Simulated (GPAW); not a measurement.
# Screening of a field by 1T-PtSeTe monolayer

Aim: the dipole that a field along the normal induces in 1T-PtSeTe monolayer.

Calculated with GPAW 26.7.0; GPAW, PAW setups; layer in a repeated cell with vacuum, relaxation of atoms and in-plane cell, in the first sound run; inputs show where later runs differ.

**1. Set-up**

The cell holds 3 atoms: 1 Te, 1 Pt and 1 Se. Cell: a = 3.885 Å, b = 3.885 Å, c = 18.332 Å, α = 90.0°, β = 90.0°, γ = 120.0°. Vacuum lies along c.

**2. Relaxing the atoms**

Forces are removed first; all later runs use this geometry.

run.py reads:

```python
import json
import numpy as np
from ase import Atoms
from ase.filters import FrechetCellFilter
from ase.optimize import BFGS
from gpaw import GPAW, PW

slab = Atoms(
    ['Te', 'Pt', 'Se'],
    positions=[
        [1.94250, 1.12150, 8.00000],
        [0.00000, 0.00000, 9.36173],
        [-0.00000, 2.24301, 10.33233]],
    cell=[[3.885, 0.0, 0.0], [-1.9425, 3.36451, 0.0], [0.0, 0.0, 18.3323]],
    pbc=[True, True, True])

slab.calc = GPAW(mode=PW(600), xc='PBE', kpts={'size': (9, 9, 1), 'gamma': True},
                 occupations={'name': 'fermi-dirac', 'width': 0.05}, nbands='160%',
                 convergence={'density': 1e-05}, maxiter=200,
                 symmetry={'tolerance': 1e-3}, txt='slab.txt')
result = {}
# The in-plane cell is free; stress needs a cell that repeats along all three vectors
path = []
opt = BFGS(FrechetCellFilter(slab, mask=[1, 1, 0, 0, 0, 1]), maxstep=0.2)
opt.attach(lambda: path.append((slab.get_potential_energy(), slab.positions.tolist(), slab.get_forces().tolist())))
result['relaxed'] = bool(opt.run(fmax=0.02, steps=45))
result['path'] = path
result['cell'] = slab.cell.tolist()
print('in-plane lattice', slab.cell.cellpar().round(4)[[0, 1, 5]])
energy = slab.get_potential_energy()
fermi = slab.calc.get_fermi_level()
v = slab.calc.get_electrostatic_potential().mean((0, 1)) - fermi
n = slab.calc.get_pseudo_density().mean((0, 1))
L = slab.cell[2, 2]
z = np.arange(len(v)) * L / len(v)
low, high = slab.positions[:, 2].min(), slab.positions[:, 2].max()
below, above = np.interp([low - 5.8, high + 5.8], z, v)
slopes = [np.interp(x, z, np.gradient(v, z)) for x in (low - 5.8, high + 5.8)]
eps = np.array([[slab.calc.get_eigenvalues(k, s) for k in range(len(slab.calc.get_ibz_k_points()))]
                for s in range(slab.calc.get_number_of_spins())]) - fermi
top, bottom = eps[eps < 0].max(), eps[eps > 0].min()
dipole = slab.get_dipole_moment()[2]
print(f'energy {energy:.4f} eV, Fermi level {fermi:.4f} eV, dipole {dipole:.5f} e A')
print(f'potential 5.8 A off the faces, from the Fermi level: lower {below:.4f} eV, upper {above:.4f} eV')
print(f'slope of the potential there: lower {slopes[0]:.5f}, upper {slopes[1]:.5f} eV/A')
print(f'nearest levels on the mesh: {top:.4f} and {bottom:.4f} eV')
print('magnetic moment', round(slab.get_magnetic_moment(), 3))
result.update(energy=energy, fermi=fermi, dipole=dipole, below=below, above=above, slopes=slopes, edges=[top, bottom],
              z=z.tolist(), v=v.tolist(), n=n.tolist(), positions=slab.positions.tolist(),
              forces=slab.get_forces(apply_constraint=False).tolist(), moments=slab.get_magnetic_moments().tolist())
json.dump(result, open('result.json', 'w'))
```

The run is started by

```console
OMP_NUM_THREADS=1 OPENBLAS_NUM_THREADS=1 python run.py
```

What it wrote:

```text
Step          Energy          fmax
BFGS:    0      -13.669850        3.161122
BFGS:    1      -13.926898        2.193618
BFGS:    2      -14.144968        0.526834
BFGS:    3      -14.155629        0.296136
BFGS:    4      -14.163991        0.352764
BFGS:    5      -14.177153        0.339495
BFGS:    6      -14.188922        0.231762
BFGS:    7      -14.194248        0.111855
BFGS:    8      -14.194997        0.019475
in-plane lattice [  3.8877   3.8877 120.    ]
energy -14.1950 eV, Fermi level -1.1338 eV, dipole -0.07882 e A
potential 5.8 A off the faces, from the Fermi level: lower 4.6357 eV, upper 4.8750 eV
slope of the potential there: lower -0.05928, upper -0.05932 eV/A
nearest levels on the mesh: -0.4897 and 0.5228 eV
magnetic moment 0.0
```

Wall time 6.8 min (1 thread of Arm Neoverse V2, shared host); peak memory 0.44 GiB.

Numbers from this step:

| Item | Value |
| --- | --- |
| dipole along the normal | -0.07882 e·Å |
| levels nearest the Fermi level on the mesh | -0.4897, 0.5228 eV from the Fermi level |

Electrostatic potential energy of an electron (without an applied field's), less the Fermi level, planar mean against z:

z (Å), electrostatic potential energy of an electron (without an applied field's), less the Fermi level, planar mean (eV) and a bar from the least value:
```
        0        4.8 ##############################
        1        4.7 ##############################
        2        4.6 #############################
        3        4.6 #############################
        4        4.5 #############################
        5        4.4 #############################
        6        4.1 #############################
        7       -0.5 ######################
        8      -16.4 
        9      -11.5 #######
       10       -7.1 #############
       11       -4.8 ################
       12        4.5 #############################
       13        5.0 ##############################
       14        5.0 ##############################
       15        5.0 ##############################
       16        4.9 ##############################
       17        4.8 ##############################
       18        4.8 ##############################
```

Pseudo valence density, planar mean against z:

z (Å), pseudo valence density, planar mean (e/Å³) and a bar from the least value:
```
     0.00       0.00 
     0.52       0.00 
     1.05       0.00 
     1.40       0.00 
     1.92       0.00 
     2.44       0.00 
     2.97       0.00 
     3.49       0.00 
     3.84       0.00 
     4.36       0.00 
     4.89       0.00 
     5.41       0.00 
     5.94       0.01 
     6.46       0.05 #
     6.81       0.11 ###
     7.33       0.25 ######
     7.86       0.11 ##
     8.38       0.41 #########
     8.90       0.82 ###################
     9.25       1.31 ##############################
     9.78       0.62 ##############
    10.30       0.36 ########
    10.82       0.26 ######
    11.35       0.16 ####
    11.70       0.07 ##
    12.22       0.01 
    12.75       0.00 
    13.27       0.00 
    13.79       0.00 
    14.32       0.00 
    14.67       0.00 
    15.19       0.00 
    15.71       0.00 
    16.24       0.00 
    16.76       0.00 
    17.11       0.00 
    17.63       0.00 
    18.16       0.00
```

The relaxation lowered the energy of the cell by 0.525 eV (energies extrapolated to zero smearing; the optimiser's log prints free energies). The largest force left on a free atom is 0.019 eV/Å.

**3. Plane waves, PBE**

The work function is the vacuum plateau of the electrostatic potential less the Fermi level; a dipole layer lets the two faces have plateaus of their own.

This step: GPAW, PAW setups; slab in vacuum (GPAW 26.7.0).

The cell differs from the one that the last finished run ended in (c 18.332 → 18.697 Å).

run.py, as its differences from that of step 2:

```diff
@@ -3,4 +3,2 @@
 from ase import Atoms
-from ase.filters import FrechetCellFilter
-from ase.optimize import BFGS
 from gpaw import GPAW, PW
@@ -10,21 +8,14 @@
     positions=[
-        [1.94250, 1.12150, 8.00000],
-        [0.00000, 0.00000, 9.36173],
-        [-0.00000, 2.24301, 10.33233]],
-    cell=[[3.885, 0.0, 0.0], [-1.9425, 3.36451, 0.0], [0.0, 0.0, 18.3323]],
-    pbc=[True, True, True])
+        [1.94386, 1.12229, 8.00000],
+        [-0.00000, -0.00000, 9.40123],
+        [-0.00000, 2.24458, 10.69668]],
+    cell=[[3.88772, 0.0, 0.0], [-1.94386, 3.36687, 0.0], [0.0, 0.0, 18.6967]],
+    pbc=[True, True, False])
 
-slab.calc = GPAW(mode=PW(600), xc='PBE', kpts={'size': (9, 9, 1), 'gamma': True},
+slab.calc = GPAW(mode=PW(400), xc='PBE', kpts={'size': (9, 9, 1), 'gamma': True},
                  occupations={'name': 'fermi-dirac', 'width': 0.05}, nbands='160%',
                  convergence={'density': 1e-05}, maxiter=200,
+                 poissonsolver={'dipolelayer': 'xy'},
                  symmetry={'tolerance': 1e-3}, txt='slab.txt')
 result = {}
-# The in-plane cell is free; stress needs a cell that repeats along all three vectors
-path = []
-opt = BFGS(FrechetCellFilter(slab, mask=[1, 1, 0, 0, 0, 1]), maxstep=0.2)
-opt.attach(lambda: path.append((slab.get_potential_energy(), slab.positions.tolist(), slab.get_forces().tolist())))
-result['relaxed'] = bool(opt.run(fmax=0.02, steps=45))
-result['path'] = path
-result['cell'] = slab.cell.tolist()
-print('in-plane lattice', slab.cell.cellpar().round(4)[[0, 1, 5]])
 energy = slab.get_potential_energy()
```

What it wrote:

```text
energy -14.1383 eV, Fermi level -1.2093 eV, dipole -0.05668 e A
potential 5.8 A off the faces, from the Fermi level: lower 4.3727 eV, upper 5.1531 eV
slope of the potential there: lower -0.00008, upper -0.00008 eV/A
nearest levels on the mesh: -0.4896 and 0.5224 eV
magnetic moment 0.0
```

Elapsed: 26 s, on 1 thread; peak memory 0.2 GiB.

This step gave:

```yaml
dipole_along_the_normal: -0.05668 e·Å
levels_nearest_the_fermi_level_on_the_mesh: -0.4896, 0.5224 eV from the Fermi level
upper_work_function: 5.153 eV
lower_work_function: 4.373 eV
upper_ionisation_energy: 5.643 eV
```

Electrostatic potential energy of an electron (without an applied field's), less the Fermi level, planar mean against z:

| z (Å) | electrostatic potential energy of an electron (without an applied field's), less the Fermi level, planar mean (eV) |
| --- | --- |
| 0.0 | 4.76 |
| 0.5 | 4.37 |
| 1.0 | 4.37 |
| 1.5 | 4.37 |
| 2.0 | 4.37 |
| 2.5 | 4.37 |
| 3.0 | 4.37 |
| 3.5 | 4.37 |
| 4.0 | 4.37 |
| 4.5 | 4.37 |
| 5.0 | 4.36 |
| 5.5 | 4.31 |
| 6.0 | 4.13 |
| 6.5 | 3.45 |
| 7.0 | 0.884 |
| 7.5 | -7.39 |
| 8.0 | -17.3 |
| 8.5 | -9.93 |
| 9.0 | -9.84 |
| 9.5 | -13.0 |
| 10.0 | -7.24 |
| 10.5 | -12.4 |
| 11.0 | -8.32 |
| 11.5 | 1.42 |
| 12.0 | 4.27 |
| 12.5 | 4.94 |
| 13.0 | 5.10 |
| 13.5 | 5.14 |
| 14.0 | 5.15 |
| 14.5 | 5.15 |
| 15.0 | 5.15 |
| 15.5 | 5.15 |
| 16.0 | 5.15 |
| 16.5 | 5.15 |
| 17.0 | 5.15 |
| 17.5 | 5.15 |
| 18.0 | 5.15 |
| 18.5 | 4.98 |

Pseudo valence density, planar mean against z:

| z (Å) | pseudo valence density, planar mean (e/Å³) |
| --- | --- |
| 0.00 | 0 |
| 0.62 | 0 |
| 1.25 | 0 |
| 1.87 | 1.5e-6 |
| 2.49 | 0 |
| 3.12 | 6.9e-6 |
| 3.74 | 2.3e-5 |
| 4.36 | 1.3e-4 |
| 5.19 | 0.00109 |
| 5.82 | 0.00576 |
| 6.44 | 0.0310 |
| 7.06 | 0.144 |
| 7.69 | 0.206 |
| 8.31 | 0.292 |
| 8.93 | 0.663 |
| 9.56 | 1.19 |
| 10.18 | 0.470 |
| 10.80 | 0.196 |
| 11.43 | 0.184 |
| 12.05 | 0.0355 |
| 12.67 | 0.00569 |
| 13.30 | 9.5e-4 |
| 14.13 | 9.6e-5 |
| 14.75 | 1.6e-5 |
| 15.37 | 5.1e-6 |
| 16.00 | 0 |
| 16.62 | 1.8e-6 |
| 17.24 | 0 |
| 17.87 | 0 |
| 18.49 | 0 |

The layer is gapped, so the Fermi level lies somewhere inside the gap, set by smearing and numerics, and these work functions are no property of the material; the band edges below the vacuum level are. The potential is flat to 7.9e-5 eV/Å where it is read, so the vacuum is wide enough.

**4. In a field**

A uniform field along the normal polarises the slab; the atoms stay fixed, so this is the electronic response alone.

run.py, as its differences from that of step 3:

```diff
@@ -4,2 +4,3 @@
 from gpaw import GPAW, PW
+from gpaw.external import ConstantElectricField
 
@@ -18,2 +19,3 @@
                  poissonsolver={'dipolelayer': 'xy'},
+                 external=ConstantElectricField(-0.2, [0, 0, 1]),
                  symmetry={'tolerance': 1e-3}, txt='slab.txt')
```

What it wrote:

```text
energy -14.1571 eV, Fermi level -1.1935 eV, dipole -0.13156 e A
potential 5.8 A off the faces, from the Fermi level: lower 3.8308 eV, upper 5.6505 eV
slope of the potential there: lower -0.00012, upper -0.00012 eV/A
nearest levels on the mesh: -0.4908 and 0.5247 eV
magnetic moment 0.0
```

It took 93 s on 1 thread; peak memory 0.29 GiB.

This step gave:

```yaml
dipole_along_the_normal: -0.1316 e·Å
levels_nearest_the_fermi_level_on_the_mesh: -0.4908, 0.5247 eV from the Fermi level
potential_below_the_slab_the_applied_field_s_own_ramp_left_out: 3.831 eV from the Fermi level
potential_above_the_slab_the_applied_field_s_own_ramp_left_out: 5.650 eV from the Fermi level
```

The electrostatic potential energy of an electron (without an applied field's), less the Fermi level, planar mean by z:

z (Å), electrostatic potential energy of an electron (without an applied field's), less the Fermi level, planar mean (eV) and a bar from the least value:
```
        0        4.7 #############################
        1        3.8 ############################
        2        3.8 ############################
        3        3.8 ############################
        4        3.8 ############################
        5        3.8 ############################
        6        3.6 ###########################
        7        0.4 #######################
        8      -17.5 
        9       -9.9 ##########
       10       -7.1 #############
       11       -8.0 ############
       12        4.7 #############################
       13        5.6 ##############################
       14        5.6 ##############################
       15        5.6 ##############################
       16        5.6 ##############################
       17        5.6 ##############################
       18        5.7 ##############################
```

The dipole is now -0.132 e Å, against -0.057 in the run without a field.

**5. Field on**

run.py, as its differences from that of step 4:

```diff
@@ -19,3 +19,3 @@
                  poissonsolver={'dipolelayer': 'xy'},
-                 external=ConstantElectricField(-0.2, [0, 0, 1]),
+                 external=ConstantElectricField(-0.1, [0, 0, 1]),
                  symmetry={'tolerance': 1e-3}, txt='slab.txt')
```

What it wrote:

```text
energy -14.1459 eV, Fermi level -1.2007 eV, dipole -0.09399 e A
potential 5.8 A off the faces, from the Fermi level: lower 4.1007 eV, upper 5.4009 eV
slope of the potential there: lower -0.00010, upper -0.00010 eV/A
nearest levels on the mesh: -0.4902 and 0.5236 eV
magnetic moment 0.0
```

Elapsed: 93 s, on 1 thread; peak memory 0.29 GiB.

This step gave:

```
dipole along the normal                                         : -0.09399 e·Å
levels nearest the Fermi level on the mesh                      : -0.4902, 0.5236 eV from the Fermi level
potential below the slab, the applied field's own ramp left out : 4.101 eV from the Fermi level
potential above the slab, the applied field's own ramp left out : 5.401 eV from the Fermi level
```

The electrostatic potential energy of an electron (without an applied field's), less the Fermi level, planar mean by z:

| z (Å) | electrostatic potential energy of an electron (without an applied field's), less the Fermi level, planar mean (eV) |
| --- | --- |
| 0 | 4.75 |
| 1 | 4.10 |
| 2 | 4.10 |
| 3 | 4.10 |
| 4 | 4.10 |
| 5 | 4.08 |
| 6 | 3.87 |
| 7 | 0.666 |
| 8 | -17.4 |
| 9 | -9.88 |
| 10 | -7.18 |
| 11 | -8.16 |
| 12 | 4.49 |
| 13 | 5.35 |
| 14 | 5.40 |
| 15 | 5.40 |
| 16 | 5.40 |
| 17 | 5.40 |
| 18 | 5.40 |

The dipole is now -0.0940 e Å, against -0.057 in the run without a field.

**6. Field on**

run.py, as its differences from that of step 5:

```diff
@@ -19,3 +19,3 @@
                  poissonsolver={'dipolelayer': 'xy'},
-                 external=ConstantElectricField(-0.1, [0, 0, 1]),
+                 external=ConstantElectricField(-0.05, [0, 0, 1]),
                  symmetry={'tolerance': 1e-3}, txt='slab.txt')
```

What it wrote:

```text
energy -14.1416 eV, Fermi level -1.2048 eV, dipole -0.07521 e A
potential 5.8 A off the faces, from the Fermi level: lower 4.2365 eV, upper 5.2768 eV
slope of the potential there: lower -0.00009, upper -0.00008 eV/A
nearest levels on the mesh: -0.4899 and 0.5230 eV
magnetic moment 0.0
```

Elapsed: 92 s, on 1 thread; peak memory 0.29 GiB.

**7. In a field**

run.py, as its differences from that of step 6:

```diff
@@ -19,3 +19,3 @@
                  poissonsolver={'dipolelayer': 'xy'},
-                 external=ConstantElectricField(-0.05, [0, 0, 1]),
+                 external=ConstantElectricField(0.05, [0, 0, 1]),
                  symmetry={'tolerance': 1e-3}, txt='slab.txt')
```

What it wrote:

```text
energy -14.1360 eV, Fermi level -1.2141 eV, dipole -0.03761 e A
potential 5.8 A off the faces, from the Fermi level: lower 4.5097 eV, upper 5.0300 eV
slope of the potential there: lower -0.00008, upper -0.00006 eV/A
nearest levels on the mesh: -0.4894 and 0.5218 eV
magnetic moment 0.0
```

Run time: 92 s. Hardware: 1 thread; peak memory 0.29 GiB.

**8. Field on**

run.py, as its differences from that of step 7:

```diff
@@ -19,3 +19,3 @@
                  poissonsolver={'dipolelayer': 'xy'},
-                 external=ConstantElectricField(0.05, [0, 0, 1]),
+                 external=ConstantElectricField(0.1, [0, 0, 1]),
                  symmetry={'tolerance': 1e-3}, txt='slab.txt')
```

What it wrote:

```text
energy -14.1346 eV, Fermi level -1.2192 eV, dipole -0.01879 e A
potential 5.8 A off the faces, from the Fermi level: lower 4.6471 eV, upper 4.9072 eV
slope of the potential there: lower -0.00007, upper -0.00005 eV/A
nearest levels on the mesh: -0.4891 and 0.5211 eV
magnetic moment 0.0
```

It took 98 s on 1 thread; peak memory 0.3 GiB.

Table of electrostatic potential energy of an electron (without an applied field's), less the Fermi level, planar mean by z:

| z (Å) | electrostatic potential energy of an electron (without an applied field's), less the Fermi level, planar mean (eV) |
| --- | --- |
| 0.0 | 4.78 |
| 0.5 | 4.65 |
| 1.0 | 4.65 |
| 1.5 | 4.65 |
| 2.0 | 4.65 |
| 2.5 | 4.65 |
| 3.0 | 4.65 |
| 3.5 | 4.65 |
| 4.0 | 4.65 |
| 4.5 | 4.64 |
| 5.0 | 4.63 |
| 5.5 | 4.58 |
| 6.0 | 4.39 |
| 6.5 | 3.70 |
| 7.0 | 1.10 |
| 7.5 | -7.22 |
| 8.0 | -17.1 |
| 8.5 | -9.84 |
| 9.0 | -9.81 |
| 9.5 | -13.0 |
| 10.0 | -7.31 |
| 10.5 | -12.5 |
| 11.0 | -8.48 |
| 11.5 | 1.22 |
| 12.0 | 4.05 |
| 12.5 | 4.71 |
| 13.0 | 4.86 |
| 13.5 | 4.90 |
| 14.0 | 4.90 |
| 14.5 | 4.91 |
| 15.0 | 4.91 |
| 15.5 | 4.91 |
| 16.0 | 4.91 |
| 16.5 | 4.91 |
| 17.0 | 4.91 |
| 17.5 | 4.91 |
| 18.0 | 4.91 |
| 18.5 | 4.85 |

The dipole is now -0.0188 e Å, against -0.057 in the run without a field.

**9. Field on**

run.py, as its differences from that of step 8:

```diff
@@ -19,3 +19,3 @@
                  poissonsolver={'dipolelayer': 'xy'},
-                 external=ConstantElectricField(0.1, [0, 0, 1]),
+                 external=ConstantElectricField(0.2, [0, 0, 1]),
                  symmetry={'tolerance': 1e-3}, txt='slab.txt')
```

What it wrote:

```text
energy -14.1346 eV, Fermi level -1.2305 eV, dipole 0.01890 e A
potential 5.8 A off the faces, from the Fermi level: lower 4.9241 eV, upper 4.6628 eV
slope of the potential there: lower -0.00006, upper -0.00002 eV/A
nearest levels on the mesh: -0.4885 and 0.5197 eV
magnetic moment 0.0
```

Run time: 93 s. Hardware: 1 thread; peak memory 0.3 GiB.

The dipole is now 0.0189 e Å, against -0.057 in the run without a field.

[end of part 1 of 2]

[Logs are printed without paths, hosts, clocks, repeated set-up lines and the standing remarks that a program may print on its own settings, such as how far it seeks lower states.]

[Hosts, paths, dates, database ids (printed as entryN), source tags and the programs' standing remarks are cut or masked in the printed files.]
